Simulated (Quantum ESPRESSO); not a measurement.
# CdF2 (Fm-3m): zone-centre phonons, part 3 of 4

Aim: the zone-centre modes of CdF2 (Fm-3m).

Quantum ESPRESSO 7.5; DFT LDA, scalar-relativistic, plane waves, PseudoDojo norm-conserving pseudopotentials.

So far. Step 6 (Modes with the sum rule): The rule moves no optical mode by more than 0.1 cm⁻¹. Step 7 (Modes along a direction of q (1 0 0)): The field moves one mode, from 238 to 391 cm⁻¹; the others stay.

## Step 9: Zone-centre response, volume × 0.94

It starts from a fresh copy of the ground state of step 8.

ph.in

```
phonons
&inputph
   prefix = 'x'
   outdir = './tmp'
   fildyn = 's.dyn'
   tr2_ph = 1.0d-18
   epsil = .true.
/
0.000000000000 0.000000000000 0.000000000000
```

Launch:

```sh
OMP_NUM_THREADS=1 mpirun -n 4 ph.x -nk 4 -in ph.in > ph.out
```

The log of the run:

```text
[banners, grids, parts of the stress and lines that vanish by symmetry left out]
[banner, memory and clock lines left out]
Program PHONON v.7.5

     ./tmp/x.save/

     IMPORTANT: XC functional enforced from input :
     Exchange-correlation= PW
                           (   1   4   0   0   0   0   0)
     Any further DFT definition will be discarded
     Please, verify this is what you really want

     G-vector sticks info

     Reading collected, re-writing distributed wavefunctions in ./tmp/

     Number and degeneracy of irreps per q-point
       N         xq(1)         xq(2)         xq(3)   N irreps
       1   0.000000000   0.000000000   0.000000000       3
        3   3   3

     Calculation of q =    0.0000000   0.0000000   0.0000000

     phonons

     bravais-lattice index     =            0
     lattice parameter (alat)  =       6.9348  a.u.
     unit-cell volume          =     235.8264 (a.u.)^3
     number of atoms/cell      =            3
     number of atomic types    =            2
     kinetic-energy cut-off    =     112.0000  Ry
     charge density cut-off    =     448.0000  Ry
     convergence threshold     =      1.0E-18
     beta                      =       0.7000
     number of iterations used =            4
     Exchange-correlation= PW
                           (   1   4   0   0   0   0   0)

     celldm(1)=    6.93483  celldm(2)=    0.00000  celldm(3)=    0.00000
     celldm(4)=    0.00000  celldm(5)=    0.00000  celldm(6)=    0.00000

     crystal axes: (cart. coord. in units of alat)
               a(1) = ( -0.7071  0.0000  0.7071 )
               a(2) = (  0.0000  0.7071  0.7071 )
               a(3) = ( -0.7071  0.7071  0.0000 )

     reciprocal axes: (cart. coord. in units 2 pi/alat)
               b(1) = ( -0.7071 -0.7071  0.7071 )
               b(2) = (  0.7071  0.7071  0.7071 )
               b(3) = ( -0.7071  0.7071 -0.7071 )

     Atoms inside the unit cell:

     Cartesian axes

     site n.  atom      mass           positions (alat units)
        1  Cd    112.4140   tau(    1) = (    0.00000    0.00000    0.00000  )
        2  F      18.9984   tau(    2) = (   -1.06066    1.06066    1.06066  )
        3  F      18.9984   tau(    3) = (   -0.35355    0.35355    0.35355  )

     Computing dynamical matrix for
                    q = (   0.0000000   0.0000000   0.0000000 )

     49 Sym.Ops. (with q -> -q+G )

     G cutoff =  545.7452  (  37917 G-vectors)     FFT grid: ( 48, 48, 48)
     number of k points=    29
                       cart. coord. in units 2pi/alat
        k(    1) = (   0.0000000   0.0000000   0.0000000), wk =   0.0039062
        k(    2) = (  -0.0883883   0.0883883  -0.0883883), wk =   0.0312500
        k(    3) = (  -0.1767767   0.1767767  -0.1767767), wk =   0.0312500
        [... further k-points left out ...]

     PseudoPot. # 1 for Cd read from file:
     ./pseudo/Cd.upf
     Pseudo is Norm-conserving + core correction, Zval = 20.0
     Using radial grid of 1336 points,  6 beta functions with:
                l(1) =   0
                l(2) =   0
                l(3) =   1
                l(4) =   1
                l(5) =   2
                l(6) =   2

     PseudoPot. # 2 for F  read from file:
     ./pseudo/F.upf
     Pseudo is Norm-conserving + core correction, Zval =  7.0
     Using radial grid of  824 points,  5 beta functions with:
                l(1) =   0
                l(2) =   0
                l(3) =   1
                l(4) =   1
                l(5) =   2

     Mode symmetry, O_h (m-3m)  point group:

     Electric field:
     Dielectric constant
     Born effective charges as d Force / d E

     Atomic displacements:
     There are    3 irreducible representations

     Representation     1      3 modes -  To be done

     Representation     2      3 modes -  To be done

     Representation     3      3 modes -  To be done

     Alpha used in Ewald sum =   2.8000

     Electric Fields Calculation

      iter #   1   av.it.:   8.5
      thresh= 1.000E-02 alpha_mix =  0.700 |ddv_scf|^2 =  1.695E-08

      iter #   2   av.it.:  16.8
      thresh= 1.302E-05 alpha_mix =  0.700 |ddv_scf|^2 =  6.941E-10

      iter #   3   av.it.:  16.8
      thresh= 2.635E-06 alpha_mix =  0.700 |ddv_scf|^2 =  1.919E-11

      iter #   4   av.it.:  16.8
      thresh= 4.380E-07 alpha_mix =  0.700 |ddv_scf|^2 =  2.782E-13

      iter #   5   av.it.:  16.3
      thresh= 5.274E-08 alpha_mix =  0.700 |ddv_scf|^2 =  6.704E-15

      iter #   6   av.it.:  16.5
      thresh= 8.188E-09 alpha_mix =  0.700 |ddv_scf|^2 =  4.994E-17

      iter #   7   av.it.:  16.7
      thresh= 7.066E-10 alpha_mix =  0.700 |ddv_scf|^2 =  4.957E-19

     End of electric fields calculation

          Dielectric constant in cartesian axis

          (       2.906357194      -0.000000000      -0.000000000 )
          (      -0.000000000       2.906357194       0.000000000 )
          (      -0.000000000      -0.000000000       2.906357194 )

          Effective charges (d Force / dE) in cartesian axis without acoustic sum rule applied (asr)

           atom    1  Cd    Mean Z*:        2.43873
      Ex  (        2.43873        0.00000        0.00000 )
      Ey  (       -0.00000        2.43873       -0.00000 )
      Ez  (        0.00000       -0.00000        2.43873 )
           atom    2  F     Mean Z*:       -1.21902
      Ex  (       -1.21902        0.00000        0.00000 )
      Ey  (        0.00000       -1.21902       -0.00000 )
      Ez  (        0.00000       -0.00000       -1.21902 )
           atom    3  F     Mean Z*:       -1.21902
      Ex  (       -1.21902        0.00000        0.00000 )
      Ey  (        0.00000       -1.21902       -0.00000 )
      Ez  (        0.00000       -0.00000       -1.21902 )

          Effective charges Sum: Mean:        0.00068
              0.00068        0.00000        0.00000
              0.00000        0.00068       -0.00000
              0.00000       -0.00000        0.00068

          Effective charges (d Force / dE) in cartesian axis with asr applied:
           atom    1  Cd    Mean Z*:        2.43850
      E*x (        2.43850       -0.00000       -0.00000 )
      E*y (       -0.00000        2.43850       -0.00000 )
      E*z (        0.00000        0.00000        2.43850 )
           atom    2  F     Mean Z*:       -1.21925
      E*x (       -1.21925        0.00000        0.00000 )
      E*y (        0.00000       -1.21925        0.00000 )
      E*z (       -0.00000        0.00000       -1.21925 )
           atom    3  F     Mean Z*:       -1.21925
      E*x (       -1.21925        0.00000       -0.00000 )
      E*y (        0.00000       -1.21925       -0.00000 )
      E*z (       -0.00000       -0.00000       -1.21925 )

     Representation #   1 modes #   1   2   3

     Self-consistent Calculation

      iter #   1   av.it.:   9.6
      thresh= 1.000E-02 alpha_mix =  0.700 |ddv_scf|^2 =  8.076E-07

      iter #   2   av.it.:  17.0
      thresh= 8.987E-05 alpha_mix =  0.700 |ddv_scf|^2 =  9.366E-09

      iter #   3   av.it.:  17.3
      thresh= 9.678E-06 alpha_mix =  0.700 |ddv_scf|^2 =  2.985E-11

      iter #   4   av.it.:  17.7
      thresh= 5.463E-07 alpha_mix =  0.700 |ddv_scf|^2 =  2.357E-13

      iter #   5   av.it.:  17.1
      thresh= 4.855E-08 alpha_mix =  0.700 |ddv_scf|^2 =  1.712E-15

      iter #   6   av.it.:  17.9
      thresh= 4.138E-09 alpha_mix =  0.700 |ddv_scf|^2 =  8.523E-18

      iter #   7   av.it.:  18.0
      thresh= 2.919E-10 alpha_mix =  0.700 |ddv_scf|^2 =  2.107E-19

     End of self-consistent calculation

     Convergence has been achieved

     Representation #   2 modes #   4   5   6

     Self-consistent Calculation

[...]
End of self-consistent calculation

     Convergence has been achieved

     Representation #   3 modes #   7   8   9

     Self-consistent Calculation

[...]
iter #   2   av.it.:  17.1
      thresh= 2.390E-04 alpha_mix =  0.700 |ddv_scf|^2 =  4.779E-07

      iter #   3   av.it.:  16.7
      thresh= 6.913E-05 alpha_mix =  0.700 |ddv_scf|^2 =  6.202E-10

      iter #   4   av.it.:  17.6
      thresh= 2.490E-06 alpha_mix =  0.700 |ddv_scf|^2 =  6.476E-12

      iter #   5   av.it.:  17.3
      thresh= 2.545E-07 alpha_mix =  0.700 |ddv_scf|^2 =  3.426E-14

      iter #   6   av.it.:  17.4
      thresh= 1.851E-08 alpha_mix =  0.700 |ddv_scf|^2 =  7.692E-16

      iter #   7   av.it.:  17.3
      thresh= 2.773E-09 alpha_mix =  0.700 |ddv_scf|^2 =  3.142E-18

      iter #   8   av.it.:  18.1
      thresh= 1.773E-10 alpha_mix =  0.700 |ddv_scf|^2 =  7.772E-20

     End of self-consistent calculation

     Convergence has been achieved

     Number of q in the star =    1
     List of q in the star:
          1   0.000000000   0.000000000   0.000000000

          Dielectric constant in cartesian axis

          (       2.906357194      -0.000000000      -0.000000000 )
          (      -0.000000000       2.906357194       0.000000000 )
          (      -0.000000000      -0.000000000       2.906357194 )

          Effective charges (d Force / dE) in cartesian axis without acoustic sum rule applied (asr)

           atom    1  Cd    Mean Z*:        2.43873
      Ex  (        2.43873        0.00000        0.00000 )
      Ey  (       -0.00000        2.43873       -0.00000 )
      Ez  (        0.00000       -0.00000        2.43873 )
           atom    2  F     Mean Z*:       -1.21902
      Ex  (       -1.21902        0.00000        0.00000 )
      Ey  (        0.00000       -1.21902       -0.00000 )
      Ez  (        0.00000       -0.00000       -1.21902 )
           atom    3  F     Mean Z*:       -1.21902
      Ex  (       -1.21902        0.00000        0.00000 )
      Ey  (        0.00000       -1.21902       -0.00000 )
      Ez  (        0.00000       -0.00000       -1.21902 )

          Effective charges Sum: Mean:        0.00068
              0.00068        0.00000        0.00000
              0.00000        0.00068       -0.00000
              0.00000       -0.00000        0.00068

          Effective charges (d Force / dE) in cartesian axis with asr applied:
           atom    1  Cd    Mean Z*:        2.43850
      E*x (        2.43850       -0.00000       -0.00000 )
      E*y (       -0.00000        2.43850       -0.00000 )
      E*z (        0.00000        0.00000        2.43850 )
           atom    2  F     Mean Z*:       -1.21925
      E*x (       -1.21925        0.00000        0.00000 )
      E*y (        0.00000       -1.21925        0.00000 )
      E*z (       -0.00000        0.00000       -1.21925 )
           atom    3  F     Mean Z*:       -1.21925
      E*x (       -1.21925        0.00000       -0.00000 )
      E*y (        0.00000       -1.21925       -0.00000 )
      E*z (       -0.00000       -0.00000       -1.21925 )

     Diagonalizing the dynamical matrix

     q = (    0.000000000   0.000000000   0.000000000 )

 **************************************************************************
     freq (    1) =      -0.025315 [THz] =      -0.844427 [cm-1]
     freq (    2) =      -0.025315 [THz] =      -0.844427 [cm-1]
     freq (    3) =      -0.025315 [THz] =      -0.844427 [cm-1]
     freq (    4) =       8.430024 [THz] =     281.195329 [cm-1]
     freq (    5) =       8.430024 [THz] =     281.195329 [cm-1]
     freq (    6) =       8.430024 [THz] =     281.195329 [cm-1]
     freq (    7) =      10.691471 [THz] =     356.629099 [cm-1]
     freq (    8) =      10.691471 [THz] =     356.629099 [cm-1]
     freq (    9) =      10.691471 [THz] =     356.629099 [cm-1]
 **************************************************************************

     Mode symmetry, O_h (m-3m)  point group:

     freq (   1-   3) =         -0.8  [cm-1]   --> T_1u G_15  G_4- I
     freq (   4-   6) =        281.2  [cm-1]   --> T_1u G_15  G_4- I
     freq (   7-   9) =        356.6  [cm-1]   --> T_2g G_25' G_5+ R
```

The job ended after 8.2 min (4 MPI ranks of Intel Xeon Platinum 8488C (Sapphire Rapids), shared host; 33 min of CPU time).

Numbers from this step:

| Item | Value |
| --- | --- |
| miss of the charge sum rule | 6.90e-4 e |
| largest acoustic frequency at the zone centre before the sum rule | -0.84 cm⁻¹ |
| highest optical zone-centre mode (no LO-TO term) | 356.6 cm⁻¹ |
| lowest optical zone-centre mode | 281.2 cm⁻¹ |
| mean high-frequency dielectric constant | 2.906 |
| largest Born charge in size (third of the trace) | 2.439 e |

Born charge (rows field, columns displacement), before the sum rule (e), principal values of the symmetric part by kind of site:

```
atom  atoms with these values    low  middle   high   mean
 Cd1                        1   2.44    2.44   2.44   2.44
  F2                        2  -1.22   -1.22  -1.22  -1.22
```

In full for F2:

```
-1.22  0.00  0.00
 0.00 -1.22  0.00
 0.00  0.00 -1.22
```

High-frequency dielectric tensor:

```
2.91 0.00 0.00
0.00 2.91 0.00
0.00 0.00 2.91
```

The highest optical mode without the LO-TO term lies at 356.6 cm⁻¹, and the lowest at 281.2 cm⁻¹.

## Step 10: Self-consistent run for the response, volume × 0.97

scf.in

```
&control
   calculation = 'scf'
   prefix = 'x'
   outdir = './tmp'
   pseudo_dir = './pseudo'
   tprnfor = .true.
   tstress = .true.
/
&system
   ibrav = 0
   nat = 3
   ntyp = 2
   ecutwfc = 112.0
   occupations = 'fixed'
   nbnd = 19
/
&electrons
   conv_thr = 1.0d-12
   mixing_beta = 0.7
   electron_maxstep = 100
/
ATOMIC_SPECIES
 Cd    112.4140  Cd.upf
 F      18.9984  F.upf
CELL_PARAMETERS angstrom
    -2.622224867    0.000000000    2.622224867
     0.000000000    2.622224867    2.622224867
    -2.622224867    2.622224867    0.000000000
ATOMIC_POSITIONS crystal
 Cd     0.000000000   0.000000000   0.000000000
 F      0.750000000   0.750000000   0.750000000
 F      0.250000000   0.250000000   0.250000000
K_POINTS automatic
 8 8 8 0 0 0
```

Launch:

```sh
OMP_NUM_THREADS=1 mpirun -n 4 pw.x -nk 4 -in scf.in > scf.out
```

The log of the run:

```text
[banners, grids, parts of the stress and lines that vanish by symmetry left out]
[banner, memory and clock lines left out]
Program PWSCF v.7.5

[...]
kinetic-energy cutoff     =     112.0000  Ry
     charge density cutoff     =     448.0000  Ry
     scf convergence threshold =      1.0E-12
[...]
Exchange-correlation= SLA  PW   NOGX NOGC
                           (   1   4   0   0   0   0   0)
[...]
48 Sym. Ops., with inversion, found
[...]
number of k points=    29
[...]
End of self-consistent calculation
[...]
highest occupied, lowest unoccupied level (ev):     7.4205   10.5356
!    total energy              =    -449.01503441 Ry
[...]
convergence has been achieved in  13 iterations
[...]
atom    1 type  1   force =     0.00000000    0.00000000    0.00000000
     atom    2 type  2   force =     0.00000000    0.00000000   -0.00000000
     atom    3 type  2   force =     0.00000000    0.00000000    0.00000000
     Total force =     0.000000     Total SCF correction =     0.000000
[...]
total   stress  (Ry/bohr**3)                   (kbar)     P=       41.67
[...]
XML data file, charge density, pseudopotentials, collected wavefunctions
```

The job ended after 16 s (4 MPI ranks).

Numbers from this step:

| Item | Value |
| --- | --- |
| volume per atom | 12.02 Å³ |
| pressure | 4.167 GPa |
| gap on the k-mesh | 3.115 eV |

## Step 11: Zone-centre response, volume × 0.97

It starts from a fresh copy of the ground state of step 10.

ph.in is that of step 9.

Launch:

```sh
OMP_NUM_THREADS=1 mpirun -n 4 ph.x -nk 4 -in ph.in > ph.out
```

The log of the run:

```text
[banners, grids, parts of the stress and lines that vanish by symmetry left out]
[banner, memory and clock lines left out]
Program PHONON v.7.5

[...]
Exchange-correlation= PW
                           (   1   4   0   0   0   0   0)
[...]
kinetic-energy cut-off    =     112.0000  Ry
     charge density cut-off    =     448.0000  Ry
     convergence threshold     =      1.0E-18
[...]
Exchange-correlation= PW
                           (   1   4   0   0   0   0   0)
[...]
q = (   0.0000000   0.0000000   0.0000000 )
     49 Sym.Ops. (with q -> -q+G )
     G cutoff =  557.2959  (  38949 G-vectors)     FFT grid: ( 48, 48, 48)
     number of k points=    29
[...]
Mode symmetry, O_h (m-3m)  point group:
[...]
Dielectric constant
[...]
End of electric fields calculation
          Dielectric constant in cartesian axis
          (       2.910694139      -0.000000000       0.000000000 )
[...]
Effective charges Sum: Mean:        0.00069
[...]
Effective charges (d Force / dE) in cartesian axis with asr applied:
           atom    1  Cd    Mean Z*:        2.44529
[...]
atom    2  F     Mean Z*:       -1.22264
[...]
atom    3  F     Mean Z*:       -1.22264
[...]
q = (    0.000000000   0.000000000   0.000000000 )
[...]
freq (    1) =      -0.036416 [THz] =      -1.214717 [cm-1]
     freq (    2) =      -0.036416 [THz] =      -1.214717 [cm-1]
     freq (    3) =      -0.036416 [THz] =      -1.214717 [cm-1]
     freq (    4) =       7.772923 [THz] =     259.276810 [cm-1]
     freq (    5) =       7.772923 [THz] =     259.276810 [cm-1]
     freq (    6) =       7.772923 [THz] =     259.276810 [cm-1]
     freq (    7) =      10.105829 [THz] =     337.094165 [cm-1]
     freq (    8) =      10.105829 [THz] =     337.094165 [cm-1]
     freq (    9) =      10.105829 [THz] =     337.094165 [cm-1]
[...]
Mode symmetry, O_h (m-3m)  point group:
     freq (   1-   3) =         -1.2  [cm-1]   --> T_1u G_15  G_4- I
     freq (   4-   6) =        259.3  [cm-1]   --> T_1u G_15  G_4- I
     freq (   7-   9) =        337.1  [cm-1]   --> T_2g G_25' G_5+ R
```

Run time: 7.4 min. Hardware: 4 MPI ranks; 29 min of CPU time.

This step gave:

* miss of the charge sum rule: 7.00e-4 e
* largest acoustic frequency at the zone centre before the sum rule: -1.21 cm⁻¹
* highest optical zone-centre mode (no LO-TO term): 337.1 cm⁻¹
* lowest optical zone-centre mode: 259.3 cm⁻¹
* mean high-frequency dielectric constant: 2.911
* largest Born charge in size (third of the trace): 2.446 e

Born charge (rows field, columns displacement), before the sum rule (e), principal values of the symmetric part by kind of site:

```
atom  atoms with these values    low  middle   high   mean
 Cd1                        1   2.45    2.45   2.45   2.45
  F2                        2  -1.22   -1.22  -1.22  -1.22
```

In full for F2:

```
-1.22  0.00  0.00
 0.00 -1.22  0.00
 0.00  0.00 -1.22
```

The highest optical mode without the LO-TO term lies at 337.1 cm⁻¹, -19.5 from the run before, and the lowest at 259.3 cm⁻¹.

## Step 12: Ground state, volume × 1.03

scf.in: that of step 10 with these lines changed.

```diff
@@ -25,5 +25,5 @@
 CELL_PARAMETERS angstrom
-    -2.622224867    0.000000000    2.622224867
-     0.000000000    2.622224867    2.622224867
-    -2.622224867    2.622224867    0.000000000
+    -2.675213383    0.000000000    2.675213383
+     0.000000000    2.675213383    2.675213383
+    -2.675213383    2.675213383    0.000000000
 ATOMIC_POSITIONS crystal
```

Launch:

```sh
OMP_NUM_THREADS=1 mpirun -n 4 pw.x -nk 4 -in scf.in > scf.out
```

The log of the run:

```text
[banners, grids, parts of the stress and lines that vanish by symmetry left out]
[banner, memory and clock lines left out]
Program PWSCF v.7.5

[...]
kinetic-energy cutoff     =     112.0000  Ry
     charge density cutoff     =     448.0000  Ry
     scf convergence threshold =      1.0E-12
[...]
Exchange-correlation= SLA  PW   NOGX NOGC
                           (   1   4   0   0   0   0   0)
[...]
48 Sym. Ops., with inversion, found
[...]
number of k points=    29
[...]
End of self-consistent calculation
[...]
highest occupied, lowest unoccupied level (ev):     6.4274    9.3237
!    total energy              =    -449.01516150 Ry
[...]
convergence has been achieved in  13 iterations
[...]
atom    1 type  1   force =     0.00000000    0.00000000   -0.00000000
     atom    2 type  2   force =     0.00000000   -0.00000000    0.00000000
     atom    3 type  2   force =    -0.00000000    0.00000000   -0.00000000
     Total force =     0.000000     Total SCF correction =     0.000000
[...]
total   stress  (Ry/bohr**3)                   (kbar)     P=      -34.83
[...]
XML data file, charge density, pseudopotentials, collected wavefunctions
```

Run time: 17 s. Hardware: 4 MPI ranks; 67 s of CPU time.

Read from the output:

* volume per atom: 12.76 Å³
* pressure: -3.483 GPa
* gap on the k-mesh: 2.896 eV

[end of part 3 of 4]

[Host names and launcher messages were left out of these logs when they were recorded.]

[Logs are printed without paths, hosts, clocks, repeated set-up lines and the standing remarks that a program may print on its own settings, such as how far it seeks lower states.]

[Hosts, paths, dates, database ids (printed as entryN), source tags and the programs' standing remarks are cut or masked in the printed files.]
